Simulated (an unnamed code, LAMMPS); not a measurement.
# Glassy 58SiO2-12Al2O3-15Na2O-15K2O (mol %) (84 atoms): cost and accuracy of settings, part 4 of 4

Aim: see how far forces, energy, pressure and gap of glassy 58SiO2-12Al2O3-15Na2O-15K2O (mol %) (84 atoms) move when the settings change, and what each change costs. A setting counts as converged where the r.m.s. difference of forces stays under 1 % of the r.m.s. force.

unnamed code; Kohn-Sham DFT, PBE, PAW (set soft_2), plane waves.

The cell: 15 Si, 6 Al, 8 Na, 8 K and 47 O. The quench rate of 30 K/ps far exceeds what a furnace or splat quench reaches. The starting topology of bonds comes from the classical model. Only the Γ point is sampled in the main run, in a cell whose shortest periodic width is 11 Å.

So far. Step 10 (K-mesh 2×2×2): Forces differ from the reference by 3.9 meV/Å r.m.s., 0.32 % of their size, within a tolerance of 1 %; the energy by -1.3 meV/atom. It took 3.4 min and 10 cycles; the reference's time can't be set against it, since the two runs asked for unlike analyses. Step 11 (Functional r2SCAN (500 eV)): Forces differ from the reference by 141 meV/Å r.m.s., 11 % of their size; the pressure by -4.0 GPa and the gap by +0.43 eV.

## 13. The reference in detail

The comparisons rest on this run, so its electronic structure is set out here.

Neighbours are counted within 2.16 Å (O-Si), 3.23 Å (O-K), 3.08 Å (O-Na), 2.19 Å (O-Al).

Length of the force by element and coordination:

| element | coordination | atoms | mean length of the force (eV/Å) | spread | least | most |
| --- | --- | --- | --- | --- | --- | --- |
| Al | all | 6 | 2.11 | 0.585 | 1.15 | 2.73 |
| K | all | 8 | 0.731 | 0.255 | 0.228 | 1.18 |
| K | 4 | 2 | 0.650 | 0.0101 | 0.640 | 0.660 |
| K | 5 | 1 | 0.889 | 0 | 0.889 | 0.889 |
| K | 6 | 4 | 0.857 | 0.204 | 0.616 | 1.18 |
| K | 7 | 1 | 0.228 | 0 | 0.228 | 0.228 |
| Na | all | 8 | 0.874 | 0.306 | 0.488 | 1.42 |
| Na | 4 | 2 | 1.12 | 0.297 | 0.822 | 1.42 |
| Na | 5 | 3 | 0.671 | 0.0344 | 0.639 | 0.719 |
| Na | 6 | 2 | 1.13 | 0.160 | 0.966 | 1.29 |
| Na | 7 | 1 | 0.488 | 0 | 0.488 | 0.488 |
| O | all | 47 | 1.85 | 1.01 | 0.206 | 4.57 |
| O | 2 | 7 | 2.23 | 1.34 | 0.826 | 4.57 |
| O | 3 | 15 | 1.37 | 0.621 | 0.206 | 2.56 |
| O | 4 | 16 | 2.14 | 0.918 | 0.789 | 4.09 |
| O | 5 | 7 | 1.62 | 1.12 | 0.410 | 3.99 |
| O | 6 | 2 | 2.59 | 0.405 | 2.19 | 3.00 |
| Si | all | 15 | 2.78 | 1.000 | 1.12 | 4.60 |

Löwdin charges by element and coordination (they lack the spilled electrons, 0.059 e an atom on average):

| element | coordination | atoms | mean charge (e) | spread | least | most |
| --- | --- | --- | --- | --- | --- | --- |
| Al | all | 6 | 1.29 | 0.0449 | 1.21 | 1.35 |
| K | all | 8 | 0.886 | 0.0131 | 0.869 | 0.914 |
| K | 4 | 2 | 0.876 | 0.0071 | 0.869 | 0.883 |
| K | 5 | 1 | 0.875 | 0 | 0.875 | 0.875 |
| K | 6 | 4 | 0.892 | 0.0138 | 0.88 | 0.914 |
| K | 7 | 1 | 0.892 | 0 | 0.892 | 0.892 |
| Na | all | 8 | 0.811 | 0.0119 | 0.792 | 0.829 |
| Na | 4 | 2 | 0.798 | 0.0058 | 0.792 | 0.804 |
| Na | 5 | 3 | 0.817 | 0.0121 | 0.801 | 0.829 |
| Na | 6 | 2 | 0.809 | 0.0066 | 0.802 | 0.816 |
| Na | 7 | 1 | 0.819 | 0 | 0.819 | 0.819 |
| O | all | 47 | -0.886 | 0.0714 | -1.10 | -0.789 |
| O | 2 | 7 | -0.827 | 0.0345 | -0.888 | -0.789 |
| O | 3 | 15 | -0.842 | 0.0321 | -0.892 | -0.8 |
| O | 4 | 16 | -0.915 | 0.0614 | -1.01 | -0.837 |
| O | 5 | 7 | -0.926 | 0.0544 | -1.01 | -0.870 |
| O | 6 | 2 | -1.04 | 0.0542 | -1.10 | -0.991 |
| Si | all | 15 | 1.68 | 0.0369 | 1.62 | 1.75 |

States in the cell by windows of 1 eV, zero at the Fermi level; the larger projections on atomic orbitals stand beside the total:

| from (eV) | to (eV) | total | O p | Si p |
| --- | --- | --- | --- | --- |
| -10 | -9 | 4.0 | 2.7 | 0.2 |
| -9 | -8 | 8.3 | 5.6 | 0.5 |
| -8 | -7 | 11.9 | 8.5 | 1.0 |
| -7 | -6 | 18.0 | 13.6 | 2.1 |
| -6 | -5 | 22.7 | 17.6 | 3.0 |
| -5 | -4 | 27.4 | 22.4 | 2.0 |
| -4 | -3 | 46.7 | 40.3 | 2.4 |
| -3 | -2 | 55.0 | 50.5 | 1.3 |
| -2 | -1 | 51.7 | 48.6 | 0.8 |
| -1 | 0 | 33.3 | 31.8 | 0.5 |
| 0 | 1 | 3.0 | 2.9 | 0.1 |
| 1 | 2 | 0.0 | 0.0 | 0.0 |
| 2 | 3 | 2.0 | 0.1 | 0.0 |
| 3 | 4 | 0.9 | 0.1 | 0.0 |
| 4 | 5 | 5.7 | 0.4 | 0.2 |

With fixed occupations the program's Fermi level is the highest filled level; weight inside the gap is the broadening of levels at its edges.

Between -26 and -10 eV lie 190 more states.

The stored curve holds about 472 of the 504 electrons; the rest, give or take the few that broadening carries across the Fermi level, lie in deeper levels below its range.

The levels nearest the highest filled one (over half full), pooled over k-points and spins:

| level less the highest filled one (eV) | occupation |
| --- | --- |
| -0.326 | 2 |
| -0.249 | 2 |
| -0.159 | 2 |
| -0.101 | 2 |
| -0.0129 | 2 |
| 0 | 2 |
| 2.61 | 0 |
| 3.99 | 0 |
| 4.25 | 0 |
| 4.82 | 0 |
| 5.03 | 0 |
| 5.13 | 0 |

Valence density in the ac plane at fractional y = 0.518, with atoms of Si and Al and Na and K and O within 0.2 Å of it. It is the smooth field of the valence electrons, not physical close to the nuclei.

Values in units of 1e0 e/Å³, 13 rows by 16 columns, each cell a mean:
```
0.2 0.2 0.1 0.2 2.3 3.4 0.9 0.1 0.0 0.0 0.3 0.4 0.1 0.1 0.2 0.1
0.1 0.2 0.1 0.2 1.6 2.4 0.6 0.0 0.0 0.0 0.0 0.0 0.1 0.2 0.4 0.2
0.2 0.5 0.2 0.0 0.1 0.1 0.0 0.0 0.0 0.0 0.0 0.1 0.2 0.3 0.2 0.1
0.1 0.1 0.1 0.1 0.1 0.1 0.0 0.0 0.0 0.0 0.0 0.1 1.5 2.9 0.6 0.1
0.1 0.1 0.0 0.0 0.1 0.1 0.1 0.0 0.0 0.0 0.0 0.1 1.3 2.6 0.5 0.1
0.2 0.3 0.1 0.1 0.1 0.5 1.4 0.5 0.1 0.2 0.4 0.2 0.1 0.2 0.1 0.1
0.2 0.1 0.2 0.1 0.1 1.4 5.5 2.0 0.3 0.5 0.7 0.2 0.1 0.1 0.3 0.5
0.1 0.1 0.1 0.0 0.0 0.2 0.8 0.5 0.2 0.2 0.2 0.1 0.0 0.1 0.2 0.3
0.1 0.1 0.1 0.0 0.0 0.0 0.1 0.2 0.5 0.3 0.1 0.0 0.0 0.0 0.1 0.0
0.1 0.2 0.1 0.1 0.3 0.3 0.1 0.2 0.4 0.2 0.0 0.0 0.0 0.0 0.1 0.0
0.1 0.2 0.1 0.4 2.2 2.2 0.3 0.1 0.1 0.0 0.0 0.0 0.0 0.1 0.2 0.1
0.7 1.5 0.4 0.2 0.8 0.8 0.1 0.0 0.0 0.0 0.7 1.0 0.1 0.1 0.1 0.1
1.3 2.6 0.6 0.1 0.3 0.4 0.1 0.0 0.0 0.1 6.1 7.9 0.3 0.0 0.1 0.2
```
Columns run along a (10.6 Å), rows up along c (10.6 Å). Atoms in or near the plane, at fractional coordinates: Si at (0.54, 0.42), Al at (0.15, 0.20), Na at (0.68, 0.03), K at (0.32, 0.92), O at (0.40, 0.50).

Electrostatic potential energy in the ac plane at fractional y = 0.518, with atoms of Si and Al and Na and K and O within 0.2 Å of it. With pseudopotentials it is smooth inside the atoms' cores, unlike the true potential.

Ten even steps from '_' (-34 eV) to '@' (10 eV), each cell a mean:
```
@@@@@@@@@@@@%%**::____--##@@@@@@@@@@%%##****%%@@@@@@@@@@@@@@
@@@@@@@@@@%%%%++______..**%%@@@@@@@@@@@@%%%%@@@@@@@@@@@@@@@@
@@%%%%%%%%%%%%**::____--##%%@@@@@@@@@@@@@@@@@@@@@@@@@@@@@@@@
%%%%####%%%%%%%%**++++##%%@@@@@@@@@@@@@@@@@@@@@@@@@@@@@@@@@@
%%##**##%%%%@@@@@@@@@@@@@@@@@@@@@@@@@@@@@@@@@@%%%%%%@@@@@@@@
%%######%%@@@@@@@@@@@@@@@@@@@@@@@@@@@@@@@@@@%%%%####%%@@@@@@
%%%%%%%%@@@@@@@@@@@@@@@@@@@@@@@@@@@@@@@@@@@@@@++..::**@@@@@@
%%%%%%%%@@@@@@@@@@@@@@@@@@@@@@@@@@@@@@@@@@@@@@--____++@@@@@@
%%%%%%%%@@@@@@@@@@@@@@@@@@@@@@@@@@@@@@@@@@@@@@##====%%@@@@@@
%%####%%@@@@@@@@%%%%%%@@@@@@@@@@@@@@@@@@@@@@@@@@@@@@@@@@@@@@
%%####%%@@@@@@@@%%%%##++==##@@@@@@@@@@@@@@@@@@@@%%@@@@@@@@@@
@@%%%%@@@@@@@@@@@@%%++____..####**##%%%%@@@@@@%%%%%%@@@@@@@@
@@@@@@@@@@@@@@@@@@@@**..__::++::__..++%%@@@@@@@@%%@@@@@@%%@@
@@@@@@@@@@@@@@@@@@@@@@##**##--______::##@@@@@@@@@@@@@@@@@@@@
@@@@@@@@@@@@@@@@@@@@@@@@@@%%++______==##@@@@@@@@@@@@@@@@@@@@
@@@@@@@@@@@@@@@@@@@@@@@@@@@@%%**++**##%%@@@@@@@@@@%%@@@@@@@@
@@@@@@%%%%%%%%@@@@@@@@@@@@@@@@%%%%%%@@@@@@@@@@@@@@%%%%%%@@@@
@@%%##++++++**%%@@@@@@@@@@@@@@@@@@@@@@@@@@@@@@@@%%%%%%%%%%@@
%%##++++##**++####**##@@@@@@@@@@@@@@@@@@@@@@@@@@%%%%##%%%%%%
%%##++++##**++**::__--%%@@@@@@@@@@@@@@@@@@@@@@%%%%%%##%%%%%%
@@%%**++++++**##++--++@@@@@@@@@@@@@@@@%%%%%%%%%%%%%%%%%%%%@@
%%**--++####%%@@@@%%@@@@@@@@@@@@@@@@%%**==++##%%@@@@@@@@@@@@
%%::__::%%@@@@@@@@@@@@@@@@@@@@@@@@%%##::____++%%@@@@@@@@@@@@
%%**==**@@@@@@%%##****##%%@@@@@@@@@@##::____++%%@@@@@@@@@@@@
```
Columns run along a (10.6 Å; values clipped at the 3rd and 97th percentile), rows up along c (10.6 Å). Atoms in or near the plane, at fractional coordinates: Si at (0.54, 0.42), Al at (0.15, 0.20), Na at (0.68, 0.03), K at (0.32, 0.92), O at (0.40, 0.50).

Mean Löwdin charges: Al +1.29, K +0.89, Na +0.81, O -0.89, Si +1.68 e (they miss 0.98 % of the electrons, so they add up to more than the cell's charge).

## 14. Distances and neighbours

Bonds and neighbours are counted at the geometry of the runs.

Density 2.56 g/cm³, 14.15 Å³ an atom.

Pair distribution functions g(r), in bins of 0.2 Å:

| r (Å) | total | O-O | O-Si | O-K | O-Na | O-Al | Si-Si |
| --- | --- | --- | --- | --- | --- | --- | --- |
| 1.50 | 1.21 | 0.00 | 6.00 | 0.00 | 0.00 | 0.00 | 0.00 |
| 1.70 | 2.60 | 0.00 | 9.12 | 0.00 | 0.00 | 9.63 | 0.00 |
| 1.90 | 0.32 | 0.00 | 0.20 | 0.00 | 0.00 | 3.50 | 0.00 |
| 2.10 | 0.06 | 0.00 | 0.00 | 0.00 | 0.55 | 0.00 | 0.00 |
| 2.30 | 0.37 | 0.00 | 0.00 | 0.00 | 3.01 | 0.32 | 0.00 |
| 2.50 | 1.04 | 2.10 | 0.00 | 0.77 | 2.61 | 0.00 | 0.00 |
| 2.70 | 2.00 | 4.51 | 0.00 | 3.66 | 1.21 | 0.23 | 0.00 |
| 2.90 | 0.84 | 1.07 | 0.08 | 1.66 | 0.74 | 0.00 | 0.96 |
| 3.10 | 0.93 | 0.62 | 0.14 | 0.93 | 0.52 | 0.69 | 3.04 |
| 3.30 | 0.94 | 0.51 | 0.74 | 0.80 | 0.47 | 0.78 | 3.16 |
| 3.50 | 0.76 | 0.73 | 0.48 | 0.83 | 0.52 | 1.23 | 0.00 |
| 3.70 | 0.96 | 0.72 | 1.48 | 0.91 | 1.10 | 0.98 | 0.00 |
| 3.90 | 1.17 | 0.64 | 2.04 | 0.57 | 0.83 | 1.77 | 0.57 |
| 4.10 | 1.14 | 0.68 | 1.84 | 0.81 | 1.26 | 1.58 | 1.00 |
| 4.30 | 1.11 | 0.71 | 1.78 | 0.95 | 1.15 | 1.52 | 0.46 |
| 4.50 | 0.94 | 0.85 | 0.79 | 1.05 | 1.54 | 0.99 | 1.02 |
| 4.70 | 1.10 | 1.27 | 0.58 | 1.88 | 1.48 | 0.83 | 1.33 |
| 4.90 | 1.01 | 1.37 | 0.62 | 1.15 | 0.95 | 0.78 | 1.05 |
| 5.10 | 0.98 | 1.46 | 0.75 | 1.16 | 0.39 | 0.45 | 1.45 |

Bonds by pair of elements; cutoffs follow the first minimum of g(r), held within bounds set by covalent radii, and pairs that aren't listed don't count as bonded:

| pair A-B | cutoff (Å) | bonds | mean length (Å) | spread (Å) | shortest (Å) | B about A | A about B |
| --- | --- | --- | --- | --- | --- | --- | --- |
| O-Si | 2.16 | 60 | 1.62 | 0.055 | 1.52 | 1.28 | 4 |
| O-K | 3.23 | 44 | 2.8 | 0.173 | 2.52 | 0.936 | 5.5 |
| O-Na | 3.08 | 42 | 2.54 | 0.241 | 2.13 | 0.894 | 5.25 |
| O-Al | 2.19 | 24 | 1.76 | 0.06 | 1.65 | 0.511 | 4 |

How many atoms have how many bonded neighbours:

| element | mean | 2 | 3 | 4 | 5 | 6 | 7 |
| --- | --- | --- | --- | --- | --- | --- | --- |
| Al | 4 | 0 | 0 | 6 | 0 | 0 | 0 |
| K | 5.5 | 0 | 0 | 2 | 1 | 4 | 1 |
| Na | 5.25 | 0 | 0 | 2 | 3 | 2 | 1 |
| O | 3.62 | 7 | 15 | 16 | 7 | 2 | 0 |
| Si | 4 | 0 | 0 | 15 | 0 | 0 | 0 |

Oxygen atoms by the number of network formers (Si, P, Ge, B, Al, As, Ga) bound to them:

| network formers bound to O | O atoms | per cent |
| --- | --- | --- |
| 0 | 0 | 0 |
| 1 | 11 | 23.4 |
| 2 | 35 | 74.5 |
| 3 | 1 | 2.1 |

Network units: each former by its oxygen neighbours and how many of them bridge to another former:

| former | O neighbours | bridging O | atoms |
| --- | --- | --- | --- |
| Si | 4 | 3 | 10 |
| Si | 4 | 4 | 5 |
| Al | 4 | 3 | 1 |
| Al | 4 | 4 | 5 |

Rings of the network by King's shortest-path rule, up to 12 atoms, one path for each pair of neighbours; H, halogens, alkali and alkaline-earth atoms are left out, and the last column divides by all other atoms, bonded or not:

| ring size (atoms) | rings | per network atom |
| --- | --- | --- |
| 6 | 1 | 0.015 |
| 8 | 3 | 0.044 |
| 10 | 5 | 0.074 |
| 12 | 5 | 0.074 |

For some of the pairs, g(r) has its first main peak near 2.7 Å (O-O), 1.6 Å (O-Si), 2.7 Å (O-K), 2.4 Å (O-Na), 1.8 Å (O-Al) and 3.2 Å (Si-Si). With the cutoffs above, all Al atoms have 4, 50 % of K atoms have 6, 38 % of Na atoms have 5 and 34 % of O atoms have 4 bonded neighbours. 74 % of the oxygens bridge two formers (Si and Al) and 23 % are non-bridging; 2 % join three. The commonest Si unit has 4 oxygens, 3 of them shared with other formers (10 of 15 atoms). Rings of 10 and 12 atoms are the most common (36 % each of those counted); sizes run from 6 to 12, where the search stops.

A closer look about O71, which has 5 bonded neighbours where the commonest count for O is 4: 16 atoms, nearest first, numbered in the order of the input, with positions taken from that point.

| atom | x | y | z | distance (Å) | bonds | Löwdin charge (e) | Fx | Fy | Fz (eV/Å) |
| --- | --- | --- | --- | --- | --- | --- | --- | --- | --- |
| O71 | 0.00 | 0.00 | 0.00 | 0.00 | 5 | -0.89 | -0.70 | -0.71 | 0.34 |
| Si8 | 0.72 | -0.31 | -1.47 | 1.67 | 4 | 1.62 | 1.63 | 1.77 | 1.43 |
| Al21 | -0.69 | 0.42 | 1.61 | 1.80 | 4 | 1.30 | 2.13 | 0.30 | -0.40 |
| Na24 | 0.12 | -2.33 | 0.97 | 2.52 | 7 | 0.82 | 0.17 | 0.29 | -0.35 |
| O60 | 2.33 | -0.04 | -1.07 | 2.56 | 2 | -0.81 | 0.68 | 0.31 | -0.42 |
| Na25 | -0.82 | 2.20 | -1.05 | 2.57 | 5 | 0.82 | 0.38 | -0.60 | -0.13 |
| O39 | 0.19 | 0.78 | -2.47 | 2.60 | 4 | -0.99 | -0.84 | 1.45 | -0.75 |
| O82 | -1.38 | 2.03 | 1.18 | 2.73 | 5 | -0.90 | 0.21 | 0.12 | -0.33 |
| O48 | -1.61 | -0.93 | 2.01 | 2.74 | 3 | -0.87 | -1.18 | -0.77 | -0.03 |
| O79 | 0.59 | -1.80 | -2.02 | 2.77 | 4 | -0.87 | 0.34 | -1.90 | -0.26 |
| K35 | -1.99 | -1.69 | -1.25 | 2.89 | 6 | 0.89 | -0.44 | 0.25 | 0.35 |
| O38 | 2.64 | 0.70 | 1.51 | 3.12 | 3 | -0.81 | 0.19 | 0.07 | -0.05 |
| O80 | 0.20 | 0.95 | 3.01 | 3.17 | 3 | -0.89 | -0.84 | 0.83 | 0.10 |
| O50 | 1.53 | -1.58 | 2.39 | 3.25 | 4 | -0.97 | -1.88 | -2.53 | -0.42 |
| Si4 | 3.19 | 0.93 | -0.06 | 3.33 | 4 | 1.75 | -1.86 | -2.29 | 1.65 |
| O64 | -3.35 | 0.39 | -0.10 | 3.38 | 3 | -0.87 | 0.95 | 0.22 | 0.63 |

The column of bonds counts only the pairs O-Si within 2.16 Å, O-K within 3.23 Å, O-Na within 3.08 Å, O-Al within 2.19 Å; other neighbours, such as metal atoms beside each other in a compound, aren't counted, and periodic images can show an atom twice.

## 15. Summary of results

```json
{
  "free energy per atom": "-758.4771 eV/atom",
  "pressure": "6.339 GPa",
  "r.m.s. force component": "1.229 eV/Å",
  "gap (highest filled to lowest empty level)": "2.608 eV",
  "wall time of the 9 DFT runs": "13 min"
}
```

**Reading.** Tightening the reference moves its forces by 0.044 % with a cutoff of 500 eV, 0.32 % with the k-mesh 2×2×2 and 0.001 % with the preset high at the same cutoff, within the tolerance. Of the other numerical variants, support functions low (0.055 %) stays within 1 % of the reference; cutoff 200 eV (26 %) lies over 1 %. Among the changes of functional, dispersion, potentials or spin set against this reference, functional HSE06 moves the forces most, by 174 meV/Å r.m.s. (14 %). At 84 atoms the run with support functions low takes roughly 7.6 times the time of plane waves (whose run also made extra analyses, so the like-for-like ratio is larger), in 13 SCF cycles against 10. Differences between support functions and plane waves include what basis error the plane-wave run still has. The gap changes by +1.47 eV with HSE06.

The highest filled and lowest empty levels differ by 2.61 eV (at Γ alone); a semilocal functional tends to put such gaps too low. In a disordered cell it changes from sample to sample, and tail or defect levels can set it. With the cutoffs above, all Al atoms have 4, 50 % of K atoms have 6, 38 % of Na atoms have 5 and 34 % of O atoms have 4 bonded neighbours. 74 % of the oxygens bridge two formers (Si and Al) and 23 % are non-bridging; 2 % join three.

Caveats: The force components of 1.2 eV/Å r.m.s. come partly from thermal motion and partly from the difference between the classical potential and DFT. The pressure of 6.3 GPa is that of one thermal frame, in which the classical model's bond lengths enter as well as the volume, without the kinetic term.

Wall times in the study that this comes from, which may hold more runs than are used here (K8Na8Al6Si15O47, 84 atoms), on shared hosts:

| program | run | level | k-mesh | cutoff | hardware | runs | wall time |
| --- | --- | --- | --- | --- | --- | --- | --- |
| unnamed code | SCF and DOS | PBE | 1×1×1 | 420 eV | 4 threads of Arm Neoverse V1 | 2 | 19 to 21 s each |
| unnamed code | SCF and DOS | HSE06 | 1×1×1 | 420 eV | 4 threads of Arm Neoverse V1 | 1 | 4.4 min |
| unnamed code | SCF and DOS | PBE | 1×1×1 | 500 eV | 4 threads of Arm Neoverse V1 | 1 | 23 s |
| unnamed code | SCF and DOS (altered settings) | PBE | 1×1×1 | 200 eV | 4 threads of Arm Neoverse V1 | 1 | 8.7 s |
| unnamed code | SCF and DOS | PBE+D4 | 1×1×1 | 420 eV | 4 threads of Arm Neoverse V1 | 1 | 19 s |
| unnamed code | SCF and DOS | PBE, low-accuracy support functions | 1×1×1 | 420 eV | 4 threads of Arm Neoverse V1 | 1 | 2.4 min |
| unnamed code | SCF and DOS | PBE | 2×2×2 | 420 eV | 4 threads of Arm Neoverse V1 | 1 | 3.4 min |
| unnamed code | SCF and DOS | r2SCAN | 1×1×1 | 500 eV | 4 threads of Arm Neoverse V1 | 1 | 51 s |

[Logs are printed without paths, hosts, clocks, repeated set-up lines and the standing remarks that a program may print on its own settings, such as how far it seeks lower states.]

[Hosts, paths, dates, database ids (printed as entryN), source tags and the programs' standing remarks are cut or masked in the printed files.]
